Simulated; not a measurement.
# CaBe2AsP (built on the sites of a database entry of CaBe2P2): heat capacity C_V against temperature, fitted and tested on a withheld row

System: CaBe2AsP (built on the sites of a database entry of CaBe2P2), 1 Ca, 2 Be, 1 P and 1 As in the cell, space group P3m1. Cell as run: a = 3.808, b = 3.808, c = 6.695 Å, angles 90.0, 90.0, 120.0°, 5 atoms. From the study “Lattice dynamics of CaBe2AsP (built on the sites of a database entry of CaBe2P2)”.

Method: DFT r2SCAN, scalar-relativistic, plane waves, PAW. Settings shared by all rows: cutoff 500 eV, 10×10×4 k-mesh, 2×2×2 q-mesh, fixed occupations. The program's warnings: phonon interpolation lacks quadrupole term. Without the field, the optical modes at Γ span 120 to 506 cm⁻¹. With the macroscopic field of the longitudinal modes the top of the zone-centre spectrum lies at 540 cm⁻¹, against 506 cm⁻¹ without it. The q mesh stands for a supercell only 7.6 Å across, so branches between the solved wavevectors are rough. The starting cell was built on a prototype and not taken from a measurement, so the phase need not exist. These are harmonic frequencies at zero temperature: anharmonic shifts, linewidths and thermal expansion are left out.

Harmonic thermodynamic functions per atom, from the density of states. Interpolated from a 2×2×2 q mesh, rough between the solved points.

Computed values, one withheld:

```csv
temperature (K),heat capacity C_V (J/mol-atom/K)
0,0.00
50,2.72
100,8.99
200,17.24
300,20.81
400,22.44
500,23.28
600,23.77
700,24.07
800,?
900,24.41
1000,24.51
```

Q: Fit the rows given and predict the heat capacity C_V at temperature = 800 K.

**Law.** At high temperature the harmonic heat capacity approaches 3R as C_V = 3R (1 − Θ²/20T² + b/T⁴), a parabola in 1/T², with Θ the second-moment Debye temperature. Only rows above 0.85 × 3R are used. In symbols, C_V = c0 + c1 w + c2 w², w = 10⁴/T², with heat capacity C_V in J/mol-atom/K.

**Fit.** Least squares on 6 rows gives c0 = 24.9468, c1 = -44.3119 and c2 = 67.1626.

```csv
temperature (K),w,computed,fit,computed − fit
400,0.0625,22.44,22.440,0.000
500,0.04,23.28,23.282,-0.002
600,0.027778,23.77,23.768,0.002
700,0.020408,24.07,24.070,0.000
900,0.012346,24.41,24.410,0.000
1000,0.01,24.51,24.510,0.000
```

The intercept, 24.95, stands against 3R = 24.94 J/(mol K). From the linear term, Θ = √(−20 × 10⁴ c1 / c0) = 596 K.

**Prediction.** At temperature = 800 K, w = 0.015625, so the law predicts 24.271 J/mol-atom/K. The computed value is 24.27 J/mol-atom/K, within one unit of its last digit of the prediction. The row lies between fitted rows, so this is an interpolation. The miss is of the size of the rounding of the printed values.

Cost of the run (DFPT phonons, r2SCAN, CaBe2AsP, 5 atoms, k-mesh 10×10×4, cutoff 500 eV, q-mesh 2×2×2): 17 min of wall time on 8 threads of Arm Neoverse V1, shared host.

[Logs are printed without paths, hosts, clocks, repeated set-up lines and the standing remarks that a program may print on its own settings, such as how far it seeks lower states.]

[Hosts, paths, dates, database ids (printed as entryN), source tags and the programs' standing remarks are cut or masked in the printed files.]
